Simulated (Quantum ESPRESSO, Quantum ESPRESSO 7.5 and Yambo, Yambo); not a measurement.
## AlN (honeycomb monolayer): G0W0 on several meshes in Yambo

Wanted: mesh dependence of G0W0 for AlN (honeycomb monolayer).

Calculated with Quantum ESPRESSO 7.5 and Yambo 5.3.0; PBE and many-body steps on it, plane waves.

## 1. Set-up

The cell holds 2 atoms: 1 Al and 1 N. Its edges and angles: a = 3.127 Å, b = 3.127 Å, c = 14.000 Å, α = 90.0°, β = 90.0°, γ = 120.0°. Vacuum lies along c.

The structure was relaxed with PBE. The runs that relaxed it are not among those shown.

## 2. Empty states on the mesh, 12×12×1 mesh, 161 bands

This step: Quantum ESPRESSO 7.5; DFT, PBE, plane waves, norm-conserving pseudopotentials.

The sums over transitions need many empty states on a uniform mesh; this step solves for them.

File pw.in:

```
&control
  calculation = 'nscf'
  prefix = 'x'
  outdir = 'o'
  pseudo_dir = 'pseudo'
/
&system
  ibrav = 0
  nat = 2
  ntyp = 2
  ecutwfc = 72.0
  nbnd = 161
  force_symmorphic = .true.
/
&electrons
  conv_thr = 1e-9
  electron_maxstep = 80
  diago_full_acc = .true.
  diago_thr_init = 5e-6
/
ATOMIC_SPECIES
  Al 26.982 Al.upf
  N 14.007 N.upf
CELL_PARAMETERS angstrom
  3.1271796065 -0.0000000001 0.0000000000
  -1.5635898031 2.7082169815 0.0000000000
  0.0000000000 0.0000000000 14.0000000000
ATOMIC_POSITIONS crystal
  Al 0.3333333333 0.6666666667 0.5000000000
  N 0.6666666667 0.3333333333 0.5000000000
K_POINTS automatic
  12 12 1 0 0 0
```

The run is started by

```
$ OMP_NUM_THREADS=1 mpirun -n 8 pw.x -nk 4 -in pw.in > pw.out
```

Output:

```text
Program PWSCF v.7.5 starts

     This program is part of the open-source Quantum ESPRESSO suite
     for quantum simulation of materials; please cite
         "P. Giannozzi et al., J. Phys.:Condens. Matter 21 395502 (2009);
         "P. Giannozzi et al., J. Phys.:Condens. Matter 29 465901 (2017);
         "P. Giannozzi et al., J. Chem. Phys. 152 154105 (2020);
     in publications or presentations arising from this work. More details at

     Atomic positions and unit cell read from directory:
     o/x.save/

     Message from routine setup:
[...]
69.1828

          k = 0.0000 0.1925 0.0000 (  8202 PWs)   bands (ev):

[...]
35.5822  36.3263  36.4159  38.0289  38.5531  38.7002  39.4319  39.8330
     [... 9 further rows ...]
    67.6958  67.7011  68.4290  68.7978  68.9820  69.0991  69.2165  70.1324
    70.4291

          k = 0.0000 0.2887 0.0000 (  8228 PWs)   bands (ev):

     [... further k-points ...]

     highest occupied, lowest unoccupied level (ev):    -3.1322   -0.2256

     XML data file, pseudopotentials, collected wavefunctions

=------------------------------------------------------------------------------=
   JOB DONE.
=------------------------------------------------------------------------------=
```

Elapsed: 33 s, on 8 MPI ranks of Arm Neoverse V1, shared host; peak memory 0.84 GiB; 4.4 min of CPU time.

Numbers from this step:

* gap: 2.907 eV
* k of the valence top: 0.3333, 0.3333, 0
* k of the conduction bottom: 0, 0, 0
* least direct gap: 3.616 eV
* k points computed: 19
* lowest point of the top converged band, above the valence top: 68.9329 eV

On this mesh the gap is 2.907 eV.

The density comes from a self-consistent run that is not shown.

## 3. Conversion and set-up

This step: Yambo 5.3.0; conversion and set-up on PBE, plane waves, norm-conserving pseudopotentials.

The states are converted to the many-body program's format and the q mesh is built.

The run is started by

```
$ (cd o/x.save; p2y > p2y.log; mv SAVE ../..); yambo > setup.log
```

Output:

```text
 Yambo, version 5.3.0

 [02] CORE Variables Setup
 =========================

  [02.01] Unit cells
  ==================

  Cell kind             :  HCP
  Atoms in the cell     :  Al  N
  number of Al atoms    :  1
  number of N  atoms    :  1

  List of atomic masses
  Mass of Al    :  26.98200
  Mass of N     :  14.00700

  List of atomic coordinates    : [cc]
  Al1       : -0.10650E-09   3.4119       13.228      order 1
  N1       :   2.95476   1.70593  13.22808  order 2

  Alat factors          :   5.90951   5.11779  26.45617 [a.u.]
  Direct lattice volume :  800.1307 [a.u.]
[...]
rlu = crystal or reduced units; cc = cartesian coordinates; iku = interal k-units

 Q [ 1]         [rlu]:  0.000000  0.000000  0.000000
 Q [ 2]         [rlu]:  0.60293E-17  0.83333E-01   0.0000
 Q [ 3]         [rlu]:  0.12059E-16  0.16667       0.0000
[...]
Q [ 8]         [rlu]:  0.083333  0.083333  0.000000
 Q [ 9]         [rlu]:  0.083333  0.166667  0.000000
 Q [10]         [rlu]:  0.083333  0.250000  0.000000
     [... 7 further rows ...]
 Q [18]         [rlu]:  0.250000  0.333333  0.000000
 Q [19]         [rlu]:  0.333333  0.333333  0.000000

  [03.01] X indexes
  =================

   [03.01.01] Sigma indexes
   ========================

 [06] Game Over & Game summary
```

## 4. 12×12×1

G0W0 replaces the xc potential by the self-energy, built once from these orbitals. Only a window of levels is corrected, while the sums run over the empty bands that the input names.

This step: G0W0 on PBE, plane waves, norm-conserving pseudopotentials.

File gw2.in:

```
HF_and_locXC
gw0
dyson
ppa
em1d
rim_cut
rim_w
RandQpts= 3000000
RandGvec= 100 RL
CUTGeo= "slab z"
RandGvecW= 9 RL
EXXRLvcs= 72 Ry
VXCRLvcs= 288 Ry
Chimod= "HARTREE"
% BndsRnXp
 1 | 77 |
%
NGsBlkXp= 9.5 Ry
% LongDrXp
 1 | 1 | 0 |
%
% GbndRnge
 1 | 77 |
%
DysSolver= "n"
ExtendOut
PPAPntXp= 27.21138 eV
% QPkrange
 19 | 19 | 3 | 6 |
 1 | 1 | 3 | 6 |
%
```

The run is started by

```
$ OMP_NUM_THREADS=1 mpirun -n 8 yambo -F gw2.in -J gw2 -C gw2 > gw2.log
```

Output:

```text
 Yambo, version 5.3.0

 [02] CORE Variables Setup
 =========================

  [... cell, symmetries and grids as in the set-up ...]

  [02.05] Energies & Occupations
  ==============================

  [X] === General ===
  [X] Electronic Temperature                        :  0.000000  0.000000 [eV K]
  [X] Bosonic    Temperature                        :  0.000000  0.000000 [eV K]
  [X] Finite Temperature mode                       : no
  [X] El. density                                   :  0.67472E+23 [cm-3]
  [X] Fermi Level                                   : -3.132213 [eV]

  [X] === Gaps and Widths ===
  [X] Conduction Band Min                           :  2.906608 [eV]
  [X] Valence Band Max                              :  0.000000 [eV]
  [X] Filled Bands                                  :   4
  [X] Empty Bands                                   :    5  161
  [X] Direct Gap                                    :  3.616364 [eV]
  [X] Direct Gap localized at k                     :  1
  [X] Indirect Gap                                  :  2.906608 [eV]
  [X] Indirect Gap between kpts                     :  19   1
  [X] Last valence band width                       :  1.221556 [eV]
  [X] 1st conduction band width                     :  3.104217 [eV]

 [03] Transferred momenta grid and indexing
 ==========================================

 IBZ Q-points                                      :  19
 BZ  Q-points                                      :  144

 K/Q-points units:
 rlu = crystal or reduced units; cc = cartesian coordinates; iku = interal k-units

 Q [ 1]         [rlu]:  0.000000  0.000000  0.000000
 Q [ 2]         [rlu]:  0.60293E-17  0.83333E-01   0.0000
 Q [ 3]         [rlu]:  0.12059E-16  0.16667       0.0000
 Q [ 4]         [rlu]:  0.18088E-16  0.25000       0.0000
 Q [ 5]         [rlu]:  0.24117E-16  0.33333       0.0000
 Q [ 6]         [rlu]:  0.30146E-16  0.41667       0.0000
 Q [ 7]         [rlu]: -0.36176E-16 -0.50000       0.0000
 Q [ 8]         [rlu]:  0.083333  0.083333  0.000000
 Q [ 9]         [rlu]:  0.083333  0.166667  0.000000
 Q [10]         [rlu]:  0.083333  0.250000  0.000000
     [... 7 further rows ...]
 Q [18]         [rlu]:  0.250000  0.333333  0.000000
 Q [19]         [rlu]:  0.333333  0.333333  0.000000

 [04] Coloumb potential Random Integration (RIM)
 ===============================================

 Performing RIM of v_slab

  [04.01] RIM initialization
  ==========================

  * Diagonal components only detected *

  8 x (sBL volume)        :  0.017223 [a.u.]
  sBZ random points       :  3000000
  Points outside the sBZ  :  24000829
  RL volume               :  0.310012 [a.u.]
  Integrated volume       :  0.310001 [a.u.]

  [04.02] RIM integrals
  =====================

  Gamma point sphere radius             :  0.024023 [a.u.]
  Points outside the sphere             :  2398884
  [Int_sBZ(q=0) 1/q^2]*(Vol_sBZ)^(-1/3) =:  6.946042
                                 should be <:  7.795600

  Summary of Coulomb integrals for non-metallic bands |Q|[au] RIM/Bare

  Q [1] 0.100000E-4 0.891021 * Q [2] 0.102310 0.796960
  Q [8] 0.177205 0.933211 * Q [3] 0.204619 0.957449
  Q [9] 0.270686 0.988528 * Q [4] 0.306929 0.996262
  Q [13] 0.354411 1.001460 * Q [10] 0.368882 1.002368
  Q [5] 0.409238 1.003857 * Q [14] 0.445957 1.004362
  Q [11] 0.468841 1.004455 * Q [6] 0.511548 1.004349
  Q [17] 0.531616 1.004214 * Q [15] 0.541371 1.004151
  Q [12] 0.569636 1.003934 * Q [7] 0.613857 1.003459
  Q [18] 0.622325 1.003483 * Q [16] 0.638923 1.003350
  Q [19] 0.708822 1.002807
  Non-periodic chartesian directions : none
  Optical renormalization            :  26.45617 [au]
  Polarizability dimension           : length

 [05] Coloumb potential CutOffslab
 =================================

 Cut directionsZ
 Slab Cutoff:Z
 Symmetry test passed : yes

 [06] Dipoles
 ============

  [06.01] Setup: observables and procedures
  =========================================

 [07] Dynamic Dielectric Matrix (PPA)
 ====================================

[...]
<3|nlXC|3> = -19.22672  0.15175E-17 <3|lXC|3> = -13.87704 -0.47204E-16
 <4|nlXC|4> = -19.03998 -0.10852E-16 <4|lXC|4> = -15.13171  0.56645E-15
 <5|nlXC|5> = -2.615925  0.96949E-18 <5|lXC|5> = -6.808353  0.24516E-31
 <6|nlXC|6> = -4.388834  0.12482E-18 <6|lXC|6> = -9.320350  0.94408E-16

  [08.01] Hartree-Fock occupations report
  =======================================

  [Hartree-Fock] === General ===
  [Hartree-Fock] Electronic Temperature             :  0.000000  0.000000 [eV K]
  [Hartree-Fock] Bosonic    Temperature             :  0.000000  0.000000 [eV K]
  [Hartree-Fock] Finite Temperature mode            : no
  [Hartree-Fock] El. density                        :  0.67472E+23 [cm-3]
  [Hartree-Fock] Fermi Level                        : -3.132213 [eV]

  [Hartree-Fock] === Gaps and Widths ===
  [Hartree-Fock] Conduction Band Min                :  3.166891 [eV]
  [Hartree-Fock] Valence Band Max                   : -0.092198 [eV]
  [Hartree-Fock] Filled Bands                       :   4
  [Hartree-Fock] Empty Bands                        :    5  161
  [Hartree-Fock] Direct Gap                         :  3.932922 [eV]
  [Hartree-Fock] Direct Gap localized at k          :  2
  [Hartree-Fock] Indirect Gap                       :  3.259090 [eV]
  [Hartree-Fock] Indirect Gap between kpts          :  18   2
  [Hartree-Fock] Last valence band width            :  4.924103 [eV]
  [Hartree-Fock] 1st conduction band width          :  7.036362 [eV]

 [09] Dyson equation: Newton solver
 ==================================

  [09.01] RIM-W interpolation
  ===========================

  [WARNING] RIM-W works only for 2D semiconductors with slab cutoff
  Found compatible q grid: 2D
  q_min[ 1 ]:  0.83333E-01  0.41289E-11   0.0000     [rlu]
   0.083333  0.041667  0.000000 [iku]
  q_min[ 2 ]:  0.60293E-17  0.83333E-01   0.0000     [rlu]
   0.30771E-11  0.83333E-01   0.0000     [iku]
  G-vectors :   9
  G-vectors loaded:   63
  Number of interpolated frequencies:  2

  Evaluating coefficients q = 0
  Evaluating coefficients q = 0

  [09.02] RIM-W integrals
  =======================

  8 x (sBL volume)        :  0.017223 [a.u.]
  sBZ random points       :  3000000
  Points outside the sBZ  :  24000829
  RL volume               :  0.310012 [a.u.]
  Integrated volume       :  0.310001 [a.u.]

  [09.03] RIM integrals
  =====================

  Comparison between head Wc = W - v averages: < Wc > [au] RIM-W/RIM

   < -Wc [Q = 1] > 0.670429E-2 0.442498E-5 * < -Wc [Q = 2] > 0.002505 0.002464
   < -Wc [Q = 3] > 0.688195E-3 0.682963E-3 * < -Wc [Q = 4] > 0.269884E-3 0.267899E-3
   < -Wc [Q = 5] > 0.129855E-3 0.129110E-3 * < -Wc [Q = 6] > 0.713938E-4 0.710723E-4
   < -Wc [Q = 7] > 0.429032E-4 0.427453E-4 * < -Wc [Q = 8] > 0.929832E-3 0.923191E-3
   < -Wc [Q = 9] > 0.366205E-3 0.363650E-3 * < -Wc [Q = 10] > 0.170632E-3 0.169659E-3
   < -Wc [Q = 11] > 0.909580E-4 0.905519E-4 * < -Wc [Q = 12] > 0.533717E-4 0.531786E-4
   < -Wc [Q = 13] > 0.189701E-3 0.188677E-3 * < -Wc [Q = 14] > 0.104877E-3 0.104456E-3
   < -Wc [Q = 15] > 0.622906E-4 0.620977E-4 * < -Wc [Q = 16] > 0.392468E-4 0.391504E-4
   < -Wc [Q = 17] > 0.658965E-4 0.657096E-4 * < -Wc [Q = 18] > 0.428353E-4 0.427464E-4
   < -Wc [Q = 19] > 0.298412E-4 0.298009E-4

  Comparison between head Wc = W - v averages: < Wc > [au] RIM-W/RIM

   < -Wc [G = 1,G`=0] > 0.670429E-2 0.442498E-5 * < -Wc [G = 2,G`=0] >-0.472597E-3  0.00000
   < -Wc [G = 3,G`=0] >-0.472597E-3  0.00000 * < -Wc [G = 4,G`=0] > 0.197793E-4  0.00000
   < -Wc [G = 5,G`=0] > 0.197793E-4  0.00000 * < -Wc [G = 6,G`=0] >-0.122913E-4  0.00000
   < -Wc [G = 7,G`=0] >-0.122913E-4  0.00000 * < -Wc [G = 8,G`=0] >-0.132096E-6  0.00000
   < -Wc [G = 9,G`=0] >-0.132096E-6  0.00000

 [10] G0W0 (W PPA)
 =================

 [  GW  ] Bands range     :    1   77
 [GW/PPA] G damping       :  0.100000 [eV]

 QP @ state[ 1 ] K range:  1  1
 QP @ state[ 1 ] b range:   3   6
 QP @ state[ 2 ] K range:  19  19
 QP @ state[ 2 ] b range:   3   6

  Sc/G bands                                       :    1   77
  Sc/G damping                                     :  0.100000 ev
  Sc bands terminator                              : no
  Sx RL components                                 :   8177

  QP @ state[ 1 ] K range                          :  1  1
  QP @ state[ 1 ] b range                          :   3   6
  QP @ state[ 2 ] K range                          :  19  19
  QP @ state[ 2 ] b range                          :   3   6
  GF energies kind                                 : Perdew, Burke & Ernzerhof(X)+Perdew, Burke & Ernzerhof(C)
  GF WF`s kind                                     : Perdew, Burke & Ernzerhof(X)+Perdew, Burke & Ernzerhof(C)
  Xs energies kind                                 : Perdew, Burke & Ernzerhof(X)+Perdew, Burke & Ernzerhof(C)
  Xs WF`s kind                                     : Perdew, Burke & Ernzerhof(X)+Perdew, Burke & Ernzerhof(C)

 [14] Game Over & Game summary
```

This step gave:

- G0W0 gap on the points computed: 5.081 eV
- starting gap on the mesh: 2.907 eV
- k of the valence top: 0.3333, 0.3333, 0
- k of the conduction bottom: 0, 0, 0
- least direct G0W0 gap on the computed points: 5.687 eV
- Z at the valence top: 0.7899
- Z at the conduction bottom: 0.8659

The gap on the mesh goes from 2.91 eV to 5.08 eV, a correction of +2.17 eV.

## 5. Empty states on the mesh, 9×9×1 mesh, 77 bands

This step: Quantum ESPRESSO 7.5; DFT, PBE, plane waves, norm-conserving pseudopotentials.

Edit pw.in of step 2 so:

```diff
@@ -11,3 +11,3 @@
   ecutwfc = 72.0
-  nbnd = 161
+  nbnd = 77
   force_symmorphic = .true.
@@ -31,2 +31,2 @@
 K_POINTS automatic
-  12 12 1 0 0 0
+  9 9 1 0 0 0
```

The run is started by

```
$ OMP_NUM_THREADS=1 mpirun -n 8 pw.x -nk 4 -in pw.in > pw.out
```

Output:

```text
[banner, memory and clock lines left out]
Program PWSCF v.7.5 starts

     Atomic positions and unit cell read from directory:
     o/x.save/

     Message from routine setup:
     using ibrav=0 with symmetry is DISCOURAGED, use correct ibrav instead

     bravais-lattice index     =            0
     lattice parameter (alat)  =       5.9095  a.u.
     unit-cell volume          =     800.1307 (a.u.)^3
     number of atoms/cell      =            2
     number of atomic types    =            2
     number of electrons       =         8.00
[...]
37.1138  37.1523  37.1523  38.0811  38.0811

          k = 0.0000 0.1283 0.0000 (  8196 PWs)   bands (ev):

[...]
35.9449  36.3008  36.3012  36.5860  36.5982

          k = 0.0000 0.2566 0.0000 (  8220 PWs)   bands (ev):

[...]
31.1411  31.7191  31.7687  31.9481  32.4035  32.9630  33.4467  33.4778
    34.1060  34.3388  34.3859  35.6083  35.8779  36.2607  36.3040  36.4403
    36.7686  37.2556  37.4362  37.8519  38.2246

          k = 0.0000 0.3849 0.0000 (  8244 PWs)   bands (ev):

     [... further k-points ...]

     highest occupied, lowest unoccupied level (ev):    -3.1322   -0.2256

     XML data file, pseudopotentials, collected wavefunctions
```

Wall time 7.2 s (8 MPI ranks); peak memory 0.6 GiB; 57 s of CPU time.

This step gave:

| Item | Value |
| --- | --- |
| gap | 2.907 eV |
| k of the valence top | 0.3333, 0.3333, 0 |
| k of the conduction bottom | 0, 0, 0 |
| least direct gap | 3.616 eV |
| k points computed | 12 |
| lowest point of the top converged band, above the valence top | 39.73 eV |

On this mesh the gap is 2.907 eV.

[end of part 1 of 2]

[Paths, hosts, dates, memory and timing lines, banners, echoed tables and standing remarks are left out of the program output.]

[Logs are printed without paths, hosts, clocks, repeated set-up lines and the standing remarks that a program may print on its own settings, such as how far it seeks lower states.]

[Runs of the session that timed out or met a known fault of the program may be left out.]

[Hosts, paths, dates, database ids (printed as entryN), source tags and the programs' standing remarks are cut or masked in the printed files.]
